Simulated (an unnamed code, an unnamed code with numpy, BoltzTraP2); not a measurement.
# KCuI2 (invented, alpha-NaFeO2 type): deformation potentials from strained cells, part 2 of 2

Wanted: volume and shear deformation potentials of KCuI2 (invented, alpha-NaFeO2 type), with elastic constants from the same runs. The cell was relaxed beforehand at this level; its volume lies 6.4 % under that of the starting entry.

unnamed code; DFT PBE, scalar-relativistic, plane waves, PAW.

So far. Step 5 (Strained cell: uniform, -0.5 %): The pressure is 0.35 GPa.

## Step 8: Strained cell: along z, +0.5 %

A stretch along z gives the potentials and stresses for that axis.

The cell differs from the one that the last finished run ended in (a 8.179 → 8.219 Å, b 8.179 → 8.219 Å, c 8.182 → 8.219 Å).

File input.yaml:

```yaml
crystal:
  lattice:
    - [2.2093572056, 1.2755729774, 7.8131121603]
    - [-2.2093572056, 1.2755729774, 7.8131121603]
    - [0.0, -2.5511459548, 7.8131121603]
  atoms:
    - { symbol: K, position: [1.0, 0.0, 0.0] }
    - { symbol: Cu, position: [0.5, 0.5, 0.5] }
    - { symbol: I, position: [0.2312679504, 0.2312679504, 0.2312679504] }
    - { symbol: I, position: [0.7687320496, 0.7687320496, 0.7687320496] }
kpoints:
  mp_grid: { grid: [6, 6, 6] }
hamiltonian:
  xc: pbe
scf:
  occupations: { method: gaussian, width: 0.01 }
  n_extra_bands: 8
output:
  forces: true
  stress: true
  eigenvalues: true
  eigenstates:
    kpoints:
      - [0.0, 0.0, 0.0]
      - [0.0, 0.5, 0.5]
      - [0.5, 0.0, 0.5]
      - [0.5, 0.5, 0.0]
      - [0.5, 0.5, 0.5]
  write_potential: true
  volumetric_format: npy
relax:
  adjacent_minimum: "off"
  f_tol: 0.002
  max_steps: 30
```

Run with:

```sh
> dft run input.yaml --threads 2 --pin off --max-ram 5120MiB --backend cpu --events-out ev --progress --plain --runs-dir out
```

Numbers of over 12 decimals in the logs are rounded to 6 here.

Log:

```text
[...]
Crystal: 4 atoms, lattice volume = 132.113 Å³
Basis set: ecut = 420 eV, 2595 PW (Γ), FFT grids on a1−a2, a2, −a2+a3, exchange–correlation on 60×120×60 points (8 copies of the dense FFT grid, shifted against one another)
Bands: 39, of which v1, the nominal top of the filled ones, is band 31 counted from 1 (30 counted from 0)
Symmetry: 12 space group operations
[...]
--- Relaxed structure (3 steps of the walk, 3 accepted, 0 SCFs on fresh bases) ---
  F+E_penalty+E_count = -23191.24146677 eV   max|allowed force component| = 9.661e-6 eV/Å
  atoms:
    - { symbol: K, position: [1.000000, -1.1102230246251565e-16, -5.551115123125783e-17] }
    - { symbol: Cu, position: [0.500000, 0.500000, 0.500000] }
    - { symbol: I, position: [0.231181, 0.231181, 0.231181] }
    - { symbol: I, position: [0.768819, 0.768819, 0.768819] }
[key lines of the parts left out:]
SCF converged after 5 iterations
Free energy (F): -23191.241467 eV
Fermi energy:    7.077171 eV
P = ⅓ Tr σ = -0.1199 GPa (-1.199 kbar)
```

Run time: 9.9 s. Hardware: 2 threads of Intel Xeon Platinum 8488C (Sapphire Rapids), shared host; peak memory 0.55 GiB; 19 s of CPU time.

From the run's Fermi level; bands 1 to 31 are filled. Levels at the listed points:

```
 k1   k2   k3  band 29 (eV)  band 30 (eV)  band 31 (eV)  band 32 (eV)  band 33 (eV)  band 34 (eV)
  0    0    0        -1.559       -0.7892       -0.7892        0.7281         2.759         3.462
  0  0.5  0.5         -1.58        -0.958       -0.8338         1.154         2.764         2.928
0.5    0  0.5         -1.58        -0.958       -0.8338         1.154         2.764         2.928
0.5  0.5    0         -1.58        -0.958       -0.8338         1.154         2.764         2.928
0.5  0.5  0.5        -1.549       -0.7281       -0.7281         1.773          2.67         2.928
```

## Step 9: Strained cell: along z, -0.5 %

The same strain reversed: the difference of the two runs gives the linear term.

The cell differs from the one that the last finished run ended in (a 8.219 → 8.145 Å, b 8.219 → 8.145 Å, c 8.219 → 8.145 Å, α 31.2 → 31.5°, β 31.2 → 31.5°, γ 31.2 → 31.5°).

Changes to input.yaml since step 8:

```diff
@@ -2,5 +2,5 @@
   lattice:
-    - [2.2093572056, 1.2755729774, 7.8131121603]
-    - [-2.2093572056, 1.2755729774, 7.8131121603]
-    - [0.0, -2.5511459548, 7.8131121603]
+    - [2.2093572056, 1.2755729774, 7.7353697507]
+    - [-2.2093572056, 1.2755729774, 7.7353697507]
+    - [0.0, -2.5511459548, 7.7353697507]
   atoms:
```

Log:

```text
[...]
Crystal: 4 atoms, lattice volume = 130.799 Å³
Basis set: ecut = 420 eV, 2587 PW (Γ), FFT grids on a1−a2, a2, −a2+a3, exchange–correlation on 60×120×60 points (8 copies of the dense FFT grid, shifted against one another)
Bands: 39, of which v1, the nominal top of the filled ones, is band 31 counted from 1 (30 counted from 0)
Symmetry: 12 space group operations
[...]
--- Relaxed structure (3 steps of the walk, 3 accepted, 0 SCFs on fresh bases) ---
  F+E_penalty+E_count = -23191.24149792 eV   max|allowed force component| = 9.277e-6 eV/Å
  atoms:
    - { symbol: K, position: [1.0, -5.551115123125783e-17, 0.0] }
    - { symbol: Cu, position: [0.500000, 0.500000, 0.500000] }
    - { symbol: I, position: [0.231360, 0.231360, 0.231360] }
    - { symbol: I, position: [0.768640, 0.768640, 0.768640] }
[key lines of the parts left out:]
SCF converged after 5 iterations
Free energy (F): -23191.241498 eV
Fermi energy:    7.189850 eV
P = ⅓ Tr σ = 0.1181 GPa (1.181 kbar)
```

Wall time 10 s (2 threads); peak memory 0.56 GiB; 20 s of CPU time.

From the run's Fermi level; bands 1 to 31 are filled. Levels at the listed points:

```
 k1   k2   k3  band 29 (eV)  band 30 (eV)  band 31 (eV)  band 32 (eV)  band 33 (eV)  band 34 (eV)
  0    0    0        -1.588       -0.8126       -0.8126        0.7471         2.725         3.517
  0  0.5  0.5        -1.614       -0.9777       -0.8537         1.154         2.755         2.937
0.5    0  0.5        -1.614       -0.9777       -0.8537         1.154         2.755         2.937
0.5  0.5    0        -1.614       -0.9777       -0.8537         1.154         2.755         2.937
0.5  0.5  0.5        -1.578       -0.7472       -0.7472         1.775         2.639         3.013
```

## Step 10: Deformation potentials

Levels of different cells share no zero. Differences between bands need none; single edges are taken against a deep semicore band.

This step: DFT PBE, scalar-relativistic, plane waves, PAW (unnamed code with numpy post-processing).

This step gave:

| Quantity | Value |
| --- | --- |
| modulus for uniform scaling (Voigt) | 22.3 GPa |
| conduction volume potential | -4.397 eV, from the deepest semicore band |
| valence volume potential | -1.798 eV, from the deepest semicore band |
| longitudinal constants | 3.1, 3.1, 40 GPa, along x, y and z of the run's Cartesian frame, ions relaxed |
| effective acoustic potentials | 4.57, 3.01 eV, electrons and holes, as the scattering model takes them: the volume part, with a shear part where a uniaxial potential or b and d were obtained; below cubic symmetry the r.m.s. over the strain directions that were run, each counted once |
| bulk modulus | 22.2 GPa |
| volume deformation potential of the gap | -2.599 eV, dE_gap/dlnV |
| pressure coefficient of the gap | 111.7 meV/GPa |

Central differences at +-0.005; hydro per unit volume strain; mean over a degenerate set; potential at the nuclei: smooth potential under a Gaussian of 0.2 Å, mean over atoms; neither reference gives absolute potentials. Deformation, by row:

```
strain        band  point  kx (Å⁻¹)  ky (Å⁻¹)  kz (Å⁻¹)  dE/d(strain), from the electrostatic potential at the nuclei (eV)  the same from the deepest semicore band (eV)  lowest branch less the mean (eV)  highest branch less the mean (eV)
 hydro  conduction      Γ         0         0         0                                                                  -                                        -4.397                                 -                                  -
 hydro  conduction      F     0.711      0.41    -0.269                                                                  -                                        -2.022                                 -                                  -
 hydro     valence      T         0         0    -0.404                                                                  -                                        -1.798                                 0                                  0
    xx  conduction      Γ         0         0         0                                                                  -                                        -4.024                                 -                                  -
    xx  conduction      F     0.711      0.41    -0.269                                                                  -                                        -1.452                                 -                                  -
    xx  conduction      F         0    -0.821    -0.269                                                                  -                                        -1.362                                 -                                  -
    xx     valence      T         0         0    -0.404                                                                  -                                        -2.077                            -3.506                              3.506
    zz  conduction      Γ         0         0         0                                                                  -                                        -5.056                                 -                                  -
    zz  conduction      F     0.711      0.41    -0.269                                                                  -                                        -3.099                                 -                                  -
    zz     valence      T         0         0    -0.404                                                                  -                                        -1.241                                 0                                  0
```

One per cent more volume, by uniform scaling, moves the gap of 1.48 eV by -26 meV.

## Step 11: What came out

| Quantity | Value |
| --- | --- |
| modulus for uniform scaling (Voigt) | 22.3 GPa |
| conduction volume potential | -4.397 eV, from the deepest semicore band |
| valence volume potential | -1.798 eV, from the deepest semicore band |
| longitudinal constants | 3.1, 3.1, 40 GPa, along x, y and z of the run's Cartesian frame, ions relaxed |
| effective acoustic potentials | 4.57, 3.01 eV, electrons and holes, as the scattering model takes them: the volume part, with a shear part where a uniaxial potential or b and d were obtained; below cubic symmetry the r.m.s. over the strain directions that were run, each counted once |
| bulk modulus | 22.2 GPa |
| volume deformation potential of the gap | -2.599 eV, dE_gap/dlnV |
| pressure coefficient of the gap | 111.7 meV/GPa |

The gap changes by -2.60 eV per unit of uniform volume strain, and by 112 meV per GPa of hydrostatic pressure. Uniform shrinking of the cell opens the gap. Differences between bands need no reference. Shifts of a single edge depend on the reference, and the one used here is not absolute. Spin–orbit coupling is left out, which can shift and split bands of the heavier elements. The structure was built on a prototype and is not known to exist; its stability against other structures was not tested. A zone-centre mode is imaginary: this structure is unstable and would distort. An elastic constant combination is negative: this structure is mechanically unstable. Below cubic symmetry pressure strains the axes unequally, so the pressure coefficient is built from the potentials along the axes and differs from −a/B.

[Launcher and loader lines and one remark on files are left out of these logs.]

[Logs are printed without paths, hosts, clocks, repeated set-up lines and the standing remarks that a program may print on its own settings, such as how far it seeks lower states.]

[Hosts, paths, dates, database ids (printed as entryN), source tags and the programs' standing remarks are cut or masked in the printed files.]
